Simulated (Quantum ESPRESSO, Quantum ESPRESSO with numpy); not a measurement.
# BN (3C polytype, cell built by hand): Seebeck coefficient, 600 K against p-type doping, fitted and tested on a withheld row

System: BN (3C polytype, cell built by hand), 1 B and 1 N in the cell, space group F-43m. Cell as run: a = 2.551, b = 2.551, c = 2.551 Å, angles 60.0, 60.0, 60.0°, 2 atoms. From the study “BN (3C polytype, cell built by hand): band edges, effective masses and transport”.

Method: DFT PBEsol, scalar-relativistic, plane waves, GBRV ultrasoft pseudopotentials (Quantum ESPRESSO 7.5). Settings shared by all rows: cutoff 45 Ry. At 300 K and 1e18 cm⁻³ the holes give a Lorenz number of 2.38e-8 V²/K², against 1.86e-8 for one parabolic band: non-parabolic or further bands raise it, and so does an edge that the interpolation resolves poorly, so the value is rough. Semilocal functionals usually give gaps that are too small, and light masses that are too light along with them. Without spin–orbit coupling the valence top is threefold; the coupling would split off one band and change the heavy-hole masses. The cell was built by hand with ideal stacking and relaxed free-standing, without a substrate.

Mean of the diagonal.

Computed values, one withheld:

```csv
p-type doping (cm⁻³),"Seebeck coefficient, 600 K (μV/K)"
1.000e17,890.4
1.000e18,692.1
3.000e18,597.5
1.000e19,494.1
3.000e19,400.4
1.000e20,?
3.000e20,211.4
1.000e21,120.7
```

What Seebeck coefficient, 600 K should the row at p-type doping = 1.000e20 cm⁻³ hold? Fit a suitable law to the other rows.

**Law.** For a non-degenerate semiconductor the Seebeck coefficient moves by (k/e) ln 10 = 198 μV/K for each decade of carriers, a straight line in log10 n. Only rows with |S| over 200 μV/K (a picked bound, near the onset of degeneracy) and past any maximum of |S| are used. In symbols, S = c0 + c1 log10 n, with Seebeck coefficient, 600 K in μV/K.

**Fit.** Least squares on 6 rows: the means are 18.7385 for log10 n and 547.65 for the value; the sums about the means are Sxx = 7.27229 and Sxy = -1422.9. So c1 = Sxy/Sxx = -195.661 and c0 = 547.65 − c1 × 18.7385 = 4214.04.

```csv
p-type doping (cm⁻³),log10 n,computed,fit,computed − fit
1.000e17,17,890.4,887.80,2.60
1.000e18,18,692.1,692.14,-0.04
3.000e18,18.477,597.5,598.81,-1.31
1.000e19,19,494.1,496.48,-2.38
3.000e19,19.477,400.4,403.15,-2.75
3.000e20,20.477,211.4,207.49,3.91
```

The slope is -196 μV/K a decade, 99 % of the non-degenerate 198.

**Prediction.** At p-type doping = 1.000e20 cm⁻³, log10 n = 20, so the law predicts 300.82 μV/K. The computed value is 299.6 μV/K, 1.22 below the prediction (0.4 % of it). The row lies between fitted rows, so this is an interpolation. The miss is smaller than the rms residual of the fit, 2.48.

Measured cost of this study's runs, whether or not they are used above (Quantum ESPRESSO's pw.x, PBEsol, BN, 2 atoms, cutoff 45 Ry), all on 4 MPI ranks of Intel Xeon at 2.70GHz, shared host:

| run | k-mesh | dense mesh | runs | wall time |
| --- | --- | --- | --- | --- |
| SCF | 8×8×8 | – | 1 | 2.8 s |
| cell relaxation | 10×10×10 | – | 1 | 8.3 s |
| SCF | 10×10×10 | – | 1 | 3.5 s |
| states at fixed density | 18×18×18 | 18×18×18 | 1 | 4.8 s |
| bands at fixed density | – | – | 2 | 2.5 to 4.4 s each |

Each time is that of one step. Some steps read the files of earlier runs, which need not all be listed here.

[Launcher and loader lines and one remark on files are left out of these logs.]

[Logs are printed without paths, hosts, clocks, repeated set-up lines and the standing remarks that a program may print on its own settings, such as how far it seeks lower states.]

[Hosts, paths, dates, database ids (printed as entryN), source tags and the programs' standing remarks are cut or masked in the printed files.]
